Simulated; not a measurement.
# Interface layers in NbN/MoS2/NbN, part 4 of 7

The clean NbN/MoS2/NbN junction against two with a changed interface. Both electrodes are NbN rock salt(111); the barrier is MoS2 2H layers (two layers in the relaxed core). In the first transport cell, after relaxation, the nearest pair of electrode and barrier is N–S at 3.30 Å, at a slant, too long for a bond, at the lower face and N–S at 3.30 Å, at a slant, too long for a bond, at the upper one. A gap without bonds adds to the barrier. Added layers are forced onto the same net, whatever their own spacing. All share a net of side 3.125 Å, which strains the lower electrode by +0.0 % and the barrier by -1.4 %, against typed lattice constants near PBE's. The first steps treat the bulk electrodes alone.

PBE+D3(BJ) DFT, plane waves, PAW files (the session's first sound run).

So far, transmission at the Fermi level (a spin, zone mean): step 4 (T(E) of the junction, inserted clean, atomic planes in the barrier 6) 4.8e-4; step 5 (conductance, inserted clean, atomic planes in the barrier 6) 0.00599.

### Step 6. Relaxation, 15 atoms, spin collinear, start atoms

This step: PBE+D3(BJ) DFT, plane waves, PAW files.

System of this step: NbN/1 monolayer of Mn/MoS2/NbN. The cell holds 15 atoms: 4 Nb, 4 N, 1 Mn, 4 S and 2 Mo. Its edges and angles: a = 3.125 Å, b = 3.125 Å, c = 39.921 Å, α = 90.0°, β = 90.0°, γ = 120.0°. Vacuum lies along c.

The new interface needs a relaxation of its own, since bond lengths at the faces set the dipole and the overlap. A short slab in vacuum serves: only the barrier and the layers next to it are taken over, and later cells can add or drop layers in the barrier's middle. The dipole correction removes the field that unlike faces would set up across the vacuum. Dispersion is added because the sheets are held by van der Waals forces.

The input, input.yaml:

```yaml
crystal:
  lattice:
    - [3.125, 0.0, 0.0]
    - [-1.5625, 2.7063293868, 0.0]
    - [0.0, 0.0, 39.9206834318]
  atoms:
    - { symbol: Nb, position: [0.33333333, 0.66666667, 0.2003973708] }
    - { symbol: "N", position: [0.66666667, 0.33333333, 0.2323623002] }
    - { symbol: Nb, position: [0.0, 0.0, 0.2643272295] }
    - { symbol: "N", position: [0.33333333, 0.66666667, 0.2962921589] }
    - { symbol: Mn, position: [0.66666667, 0.33333333, 0.3255830521], spin: 3.5 }
    - { symbol: S, position: [0.0, 0.0, 0.398227099] }
    - { symbol: Mo, position: [0.66666667, 0.33333333, 0.4373045863] }
    - { symbol: S, position: [0.0, 0.0, 0.4763820736] }
    - { symbol: S, position: [0.66666667, 0.33333333, 0.5529088196] }
    - { symbol: Mo, position: [0.0, 0.0, 0.5919863069] }
    - { symbol: S, position: [0.66666667, 0.33333333, 0.6310637942] }
    - { symbol: "N", position: [0.0, 0.0, 0.7037078411] }
    - { symbol: Nb, position: [0.33333333, 0.66666667, 0.7356727705] }
    - { symbol: "N", position: [0.66666667, 0.33333333, 0.7676376998] }
    - { symbol: Nb, position: [0.0, 0.0, 0.7996026292] }
magnetization:
  spin_polarized: true
kpoints:
  mp_grid: { grid: [8, 8, 1] }
scf:
  occupations: { method: fermi_dirac, width: 0.1 }
  max_iter: 150
hamiltonian:
  xc: pbe
  dispersion: d3bj
efield:
  axis: 3
  dipole_correction: true
relax:
  f_tol: 0.04
  max_steps: 60
output:
  forces: true
```

On the command line:

```console
$ dft run input.yaml --threads 8 --pin off --max-ram 24576MiB --backend cpu --events-out ev --progress --plain --runs-dir out
```

Numbers of over 12 decimals in the logs are rounded to 6 here.

The program printed:

```text
[...]
Crystal: 15 atoms, lattice volume = 337.620 Å³
Basis set: ecut = 420 eV, 6553 PW (Γ), exchange–correlation on 48×48×540 points (8 copies of the dense FFT grid, shifted against one another)
Bands: 87, of which v1, the nominal top of the filled ones, is band 70 counted from 1 (69 counted from 0)
Symmetry: 6 space group operations
k-points: 10 of 64 (time reversal used)
[...]
Starting moments: Σ|m| = 3.5 μB on 1 of 15 sites
[...]
SCF iter   1: F=—  HF=-37192.918213 eV  |F-HF|=—  |Δ(HF+E_count)|=         —  Δρ=6.20e-2 (↑6.20e-2 ↓5.98e-2)  dr2=9.97e1  dr2_m=4.10e-1  M=3.845 μB ∫|m|=4.100 μB  β_m=1.00  ethr=3.10e-3  p=-0.000 e·Å  D=-5.24e-9 V/Å  ΔV_dip=0.00 eV  dr2_dipole=6.91e-1  V_vac-E_F(+/−)=5.64/5.64 eV  ⟨swp⟩=8.1  Hψ=8197  notcnv=0
[...]
spin=Collinear: LDOS preconditioning applied to the charge; magnetization (m = ρ↑ − ρ↓) channel mixes plain (no charge-response kernel on spin).
SCF iter   2: F=—  HF=-37182.004611 eV  |F-HF|=—  |Δ(HF+E_count)|=    1.09e1  Δρ=3.48e-2 (↑3.48e-2 ↓3.46e-2)  dr2=3.35e1  dr2_m=3.49e-3  M=3.777 μB ∫|m|=4.278 μB  β_m=0.39  ethr=3.10e-3  p=-0.000 e·Å  D=-2.21e-4 V/Å  ΔV_dip=0.01 eV  dr2_dipole=9.45e-1  V_vac-E_F(+/−)=5.49/5.48 eV  ⟨swp⟩=4.0  Hψ=4323  notcnv=0  defer=6
density mixer auto → msr1: a metal under ldos (density of states about μ 1.00 of a free-electron gas's, 58 screened modes)
SCF iter   3: F=—  HF=-37180.918447 eV  |F-HF|=—  |Δ(HF+E_count)|=    1.09e0  Δρ=2.98e-2 (↑2.97e-2 ↓2.98e-2)  dr2=2.11e2  dr2_m=4.20e-2  M=3.755 μB ∫|m|=4.272 μB  β_m=0.29  ethr=3.10e-3  p=0.000 e·Å  D=4.84e-5 V/Å  ΔV_dip=-0.00 eV  dr2_dipole=3.61e1  V_vac-E_F(+/−)=4.78/4.78 eV  ⟨swp⟩=4.5  Hψ=4316  notcnv=0  defer=1  recentre
[...]
SCF iter  14: F=-37176.783622 eV  HF=-37176.783649 eV  |F-HF|=2.70e-5  |Δ(HF+E_count)|=   3.86e-7  Δρ=2.56e-5 (↑2.46e-5 ↓2.56e-5)  dr2=3.07e-5  dr2_m=1.65e-7  M=3.735 μB ∫|m|=4.407 μB  ethr=2.88e-8  p=0.006 e·Å  D=3.44e-3 V/Å  ΔV_dip=-0.14 eV  dr2_dipole=1.38e-6  V_vac-E_F(+/−)=4.66/4.80 eV  ⟨swp⟩=3.0  Hψ=6323  notcnv=0
[...]
WARN: dispersion: an atom stands within reach of a switch of its C6 between two reference coordination numbers of its element: through that C6 alone, e_disp changes by 0.025 eV or more while the distances to its neighbours run over a stretch of 0.05 Å that contains this geometry (sites counted from 0 in the run's list of atoms or, in a supercell that it derives, in that cell's: here a list of 15) — site 4 (Mn): coordination number 6.028 (about 5.42 to 6.63 with every neighbour 0.05 Å farther or nearer), switch near 5.763 between the references 9.885 (weight 1.00) and 1.641 (weight 0.00), e_disp changing by some 0.29 eV. [rest of the remark cut]
SCF 1 converged in 14 iterations: F = -37176.783622 eV  dr2 = 3.07e-5
[...]
relax step   1: F+E_penalty+E_count = -37176.78362214 eV  Δ(F+E_penalty+E_count) = +0.000e0 eV  max|allowed force component| = 4.188e0 eV/Å  Δτ_max = 0.0000 Å  (14 SCF iters, dr2 threshold 4.00e-5 eV, accepted)
[...]
Starting moments: Σ|m| = 3.5 μB on 1 of 15 sites; this step starts from the density that it was given
[...]
SCF iter   9: F=-37177.754961 eV  HF=-37177.755014 eV  |F-HF|=5.25e-5  |Δ(HF+E_count)|=   9.38e-6  Δρ=3.50e-5 (↑2.06e-5 ↓3.50e-5)  dr2=4.26e-5  dr2_m=7.82e-7  M=3.736 μB ∫|m|=4.332 μB  ethr=7.19e-8  p=0.000 e·Å  D=1.12e-4 V/Å  ΔV_dip=-0.00 eV  dr2_dipole=1.65e-5  V_vac-E_F(+/−)=4.76/4.76 eV  ⟨swp⟩=2.9  Hψ=5100  notcnv=0
[...]
SCF 2 converged in 9 iterations: F = -37177.754961 eV  dr2 = 4.26e-5
relax step   2: F+E_penalty+E_count = -37177.75496109 eV  Δ(F+E_penalty+E_count) = -9.713e-1 eV  max|allowed force component| = 1.086e0 eV/Å  Δτ_max = 0.1963 Å  (9 SCF iters, dr2 threshold 1.00e-4 eV, accepted)
[...]
SCF iter  10: F=-37177.935806 eV  HF=-37177.935808 eV  |F-HF|=1.49e-6  |Δ(HF+E_count)|=   1.45e-6  Δρ=1.71e-5 (↑1.66e-5 ↓1.71e-5)  dr2=3.20e-6  dr2_m=5.65e-7  M=3.765 μB ∫|m|=4.289 μB  ethr=2.88e-8  p=-0.003 e·Å  D=-1.37e-3 V/Å  ΔV_dip=0.05 eV  dr2_dipole=1.94e-6  V_vac-E_F(+/−)=4.79/4.74 eV  ⟨swp⟩=2.8  Hψ=5943  notcnv=0
[...]
SCF 3 converged in 10 iterations: F = -37177.935806 eV  dr2 = 3.20e-6
relax step   3: F+E_penalty+E_count = -37177.93580633 eV  Δ(F+E_penalty+E_count) = -1.808e-1 eV  max|allowed force component| = 3.679e-1 eV/Å  Δτ_max = 0.1944 Å  (10 SCF iters, dr2 threshold 7.38e-5 eV, accepted)
[... from here on, the SCF cycles and remarks between the steps are left out ...]
relax step   4: F+E_penalty+E_count = -37178.08386992 eV  Δ(F+E_penalty+E_count) = -1.481e-1 eV  max|allowed force component| = 3.732e-1 eV/Å  Δτ_max = 0.1950 Å  (10 SCF iters, dr2 threshold 9.11e-6 eV, accepted)
relax step   5: F+E_penalty+E_count = -37178.19789669 eV  Δ(F+E_penalty+E_count) = -1.140e-1 eV  max|allowed force component| = 2.582e-1 eV/Å  Δτ_max = 0.1948 Å  (9 SCF iters, dr2 threshold 1.60e-5 eV, accepted)
relax step   6: F+E_penalty+E_count = -37178.24818101 eV  Δ(F+E_penalty+E_count) = -5.028e-2 eV  max|allowed force component| = 2.241e-1 eV/Å  Δτ_max = 0.1934 Å  (9 SCF iters, dr2 threshold 3.19e-5 eV, accepted)
relax step   7: F+E_penalty+E_count = -37178.29594034 eV  Δ(F+E_penalty+E_count) = -4.776e-2 eV  max|allowed force component| = 1.653e-1 eV/Å  Δτ_max = 0.1950 Å  (9 SCF iters, dr2 threshold 2.40e-5 eV, accepted)
relax step   8: F+E_penalty+E_count = -37178.32860368 eV  Δ(F+E_penalty+E_count) = -3.266e-2 eV  max|allowed force component| = 1.240e-1 eV/Å  Δτ_max = 0.1938 Å  (10 SCF iters, dr2 threshold 1.49e-5 eV, accepted)
relax step   9: F+E_penalty+E_count = -37178.33597173 eV  Δ(F+E_penalty+E_count) = -7.368e-3 eV  max|allowed force component| = 1.214e-1 eV/Å  Δτ_max = 0.1942 Å  (9 SCF iters, dr2 threshold 8.37e-6 eV, accepted)
relax step  10: F+E_penalty+E_count = -37178.33689311 eV  Δ(F+E_penalty+E_count) = -9.214e-4 eV  max|allowed force component| = 9.622e-2 eV/Å  Δτ_max = 0.1131 Å  (9 SCF iters, dr2 threshold 8.30e-6 eV, accepted)
relax step  11: F+E_penalty+E_count = -37178.34074372 eV  Δ(F+E_penalty+E_count) = -3.851e-3 eV  max|allowed force component| = 4.292e-2 eV/Å  Δτ_max = 0.0559 Å  (10 SCF iters, dr2 threshold 5.81e-6 eV, accepted)
SCF iter   1: F=—  HF=-37178.341424 eV  |F-HF|=—  |Δ(HF+E_count)|=         —  Δρ=4.96e-4 (↑4.96e-4 ↓3.37e-4)  dr2=1.81e-3  dr2_m=3.33e-4  M=3.106 μB ∫|m|=3.557 μB  β_m=1.00  ethr=1.03e-5  p=-0.005 e·Å  D=-2.44e-3 V/Å  ΔV_dip=0.10 eV  dr2_dipole=1.74e-4  V_vac-E_F(+/−)=4.79/4.70 eV  ⟨swp⟩=2.0  Hψ=3060  notcnv=0
[...]
SCF iter  10: F=-37178.340884 eV  HF=-37178.340884 eV  |F-HF|=2.33e-8  |Δ(HF+E_count)|=   2.14e-8  Δρ=6.73e-7 (↑6.73e-7 ↓5.05e-7)  dr2=1.88e-8  dr2_m=4.10e-10  M=3.104 μB ∫|m|=3.554 μB  ethr=5.69e-11  p=-0.005 e·Å  D=-2.45e-3 V/Å  ΔV_dip=0.10 eV  dr2_dipole=1.12e-8  V_vac-E_F(+/−)=4.80/4.70 eV  ⟨swp⟩=2.4  Hψ=5369  notcnv=0
SCF 12 converged in 10 iterations: F = -37178.340884 eV  dr2 = 1.88e-8
relax step  12: F+E_penalty+E_count = -37178.34088400 eV  Δ(F+E_penalty+E_count) = -1.403e-4 eV  max|allowed force component| = 2.799e-2 eV/Å  Δτ_max = 0.0056 Å  (10 SCF iters, accepted)
SCF converged after 10 iterations
Magnetization: 3.1042 μB (71.0521 up, 67.9479 down)
Absolute magnetization: 3.5611 μB (∫|ρ↑−ρ↓|, with the PAW one-centre terms)
[...]
Per-site moments (μB) at R_I (Å): [(-0.016597, 0.875562), (-0.015754, 0.875562), (-0.000778359, 0.893167), (0.070573, 0.893167), (2.867339, 0.893199), (-0.00734964, 0.981064), (-0.019095, 0.987157), (0.013703, 0.987157), (-0.000182016, 0.987113), (0.000110416, 0.987113), (-2.351443806000918e-6, 0.987846), (-7.116001787952954e-6, 0.836163), (-3.849895809956502e-6, 0.836163), (1.1428235173816213e-6, 0.890471), (-6.81230144767106e-6, 0.890471)]
Free energy (F): -37178.340884 eV
[...]
Internal energy: -37178.152310 eV  (E = F + TS)
E sigma→0 (E₀):  -37178.246597 eV
Entropy (-TS):   -0.188574 eV (-12.572 meV/atom)
Fermi energy:    7.454338 eV
Dipole field:    D = -0.002343 V/Å  (p = -0.004372 e·Å, saw-weighted, corrected)
Work function:   Φ+ = 4.7928 eV   Φ− = 4.6992 eV
[...]
--- Forces (eV/Å), atoms counted from 1 ---
  atom   1  Nb    -0.00000000     0.00000000     0.00577559
  atom   2  N      0.00000000    -0.00000000    -0.00170042
  atom   3  Nb    -0.00000000     0.00000000    -0.02298832
  atom   4  N     -0.00000000     0.00000000     0.02799173
  atom   5  Mn    -0.00000000     0.00000000    -0.00348544
  atom   6  S     -0.00000000     0.00000000     0.00180615
  atom   7  Mo    -0.00000000     0.00000000    -0.00804219
  atom   8  S      0.00000000     0.00000000     0.00106366
  atom   9  S      0.00000000    -0.00000000    -0.00140215
  atom  10  Mo     0.00000000    -0.00000000    -0.00145091
  atom  11  S      0.00000000    -0.00000000     0.00181162
  atom  12  N      0.00000000    -0.00000000    -0.00409413
  atom  13  Nb     0.00000000    -0.00000000     0.00345989
  atom  14  N     -0.00000000     0.00000000    -0.00035638
  atom  15  Nb     0.00000000    -0.00000000     0.00161650
  max |Σ_I F_I| component: 5.19e-6 eV/Å
--- Relaxed structure (12 steps of the walk, 12 accepted, 0 SCFs on fresh bases) ---
  F+E_penalty+E_count = -37178.34088400 eV   max|allowed force component| = 2.799e-2 eV/Å
  atoms:
    - { symbol: Nb, position: [0.333333, 0.666667, 0.230733] }
    - { symbol: N, position: [0.666667, 0.333333, 0.258741] }
    - { symbol: Nb, position: [-3.9292090798843964e-17, 1.4802973709920395e-17, 0.290807] }
    - { symbol: N, position: [0.333333, 0.666667, 0.320794] }
    - { symbol: Mn, position: [0.666667, 0.333333, 0.350785] }
    - { symbol: S, position: [-5.58876673666442e-17, 1.4802973709920904e-17, 0.389603] }
    - { symbol: Mo, position: [0.666667, 0.333333, 0.430833] }
    - { symbol: S, position: [-5.472559803185113e-17, 1.4802973709920898e-17, 0.470216] }
    - { symbol: S, position: [0.666667, 0.333333, 0.542200] }
    - { symbol: Mo, position: [-5.673072294757498e-17, 1.4802973709921086e-17, 0.581579] }
    - { symbol: S, position: [0.666667, 0.333333, 0.621025] }
    - { symbol: N, position: [-5.849125254017397e-17, 1.4802973709925347e-17, 0.689576] }
    - { symbol: Nb, position: [0.333333, 0.666667, 0.712722] }
    - { symbol: N, position: [0.666667, 0.333333, 0.747076] }
    - { symbol: Nb, position: [-6.260652704391623e-17, 1.4802973709922186e-17, 0.776766] }
```

Wall time 1.8 min (8 threads of Arm Neoverse V2, shared host); peak memory 1.7 GiB; 13 min of CPU time.

Relaxation path:

| step | energy less that of the first step (eV) | largest force component (eV/Å) |
| --- | --- | --- |
| 1 | 0.0000 | 4.1880 |
| 2 | -0.9713 | 1.0865 |
| 3 | -1.1522 | 0.3679 |
| 4 | -1.3002 | 0.3732 |
| 5 | -1.4143 | 0.2582 |
| 6 | -1.4646 | 0.2241 |
| 7 | -1.5123 | 0.1653 |
| 8 | -1.5450 | 0.1240 |
| 9 | -1.5523 | 0.1214 |
| 10 | -1.5533 | 0.0962 |
| 11 | -1.5571 | 0.0429 |
| 12 | -1.5573 | 0.0280 |

The run keeps the 6 symmetry operations that it works with, so distortions that break them were not tested.

The atoms that moved most (Å):

| atom | dx | dy | dz | length |
| --- | --- | --- | --- | --- |
| Nb1 | 0.000 | 0.000 | 1.211 | 1.211 |
| Nb3 | 0.000 | 0.000 | 1.057 | 1.057 |
| N2 | 0.000 | 0.000 | 1.053 | 1.053 |
| Mn5 | 0.000 | 0.000 | 1.006 | 1.006 |
| N4 | 0.000 | 0.000 | 0.978 | 0.978 |
| Nb13 | 0.000 | 0.000 | -0.916 | 0.916 |
| Nb15 | 0.000 | 0.000 | -0.912 | 0.912 |
| N14 | 0.000 | 0.000 | -0.821 | 0.821 |

The relaxed structure:

```cif
data_structure
_symmetry_space_group_name_H-M 'P 1'
_symmetry_Int_Tables_number 1
_cell_length_a 3.1250
_cell_length_b 3.1250
_cell_length_c 39.9207
_cell_angle_alpha 90.000
_cell_angle_beta 90.000
_cell_angle_gamma 120.000
_cell_volume 337.62
loop_
_atom_site_label
_atom_site_type_symbol
_atom_site_fract_x
_atom_site_fract_y
_atom_site_fract_z
_atom_site_occupancy
Nb1 Nb 0.33333 0.66667 0.23073 1
N2 N 0.66667 0.33333 0.25874 1
Nb3 Nb 0.00000 0.00000 0.29081 1
N4 N 0.33333 0.66667 0.32079 1
Mn5 Mn 0.66667 0.33333 0.35079 1
S6 S 0.00000 0.00000 0.38960 1
Mo7 Mo 0.66667 0.33333 0.43083 1
S8 S 0.00000 0.00000 0.47022 1
S9 S 0.66667 0.33333 0.54220 1
Mo10 Mo 0.00000 0.00000 0.58158 1
S11 S 0.66667 0.33333 0.62102 1
N12 N 0.00000 0.00000 0.68958 1
Nb13 Nb 0.33333 0.66667 0.71272 1
N14 N 0.66667 0.33333 0.74708 1
Nb15 Nb 0.00000 0.00000 0.77677 1
```

Numbers from this step:

| Property | Result |
| --- | --- |
| free energy | -37178.3409 eV |
| Fermi energy | 7.454 eV |
| magnetization | 3.104 μB |
| absolute magnetization | 3.561 μB |

The largest force component on a free atom ends at 0.028 eV/Å. At one or more of this run's solves the program warned of density in the dipole ramp over its bound, where dipole, forces and levels can be off.

[end of part 4 of 7]

[Logs are printed without paths, hosts, clocks, repeated set-up lines and the standing remarks that a program may print on its own settings, such as how far it seeks lower states.]

[Hosts, paths, dates, database ids (printed as entryN), source tags and the programs' standing remarks are cut or masked in the printed files.]
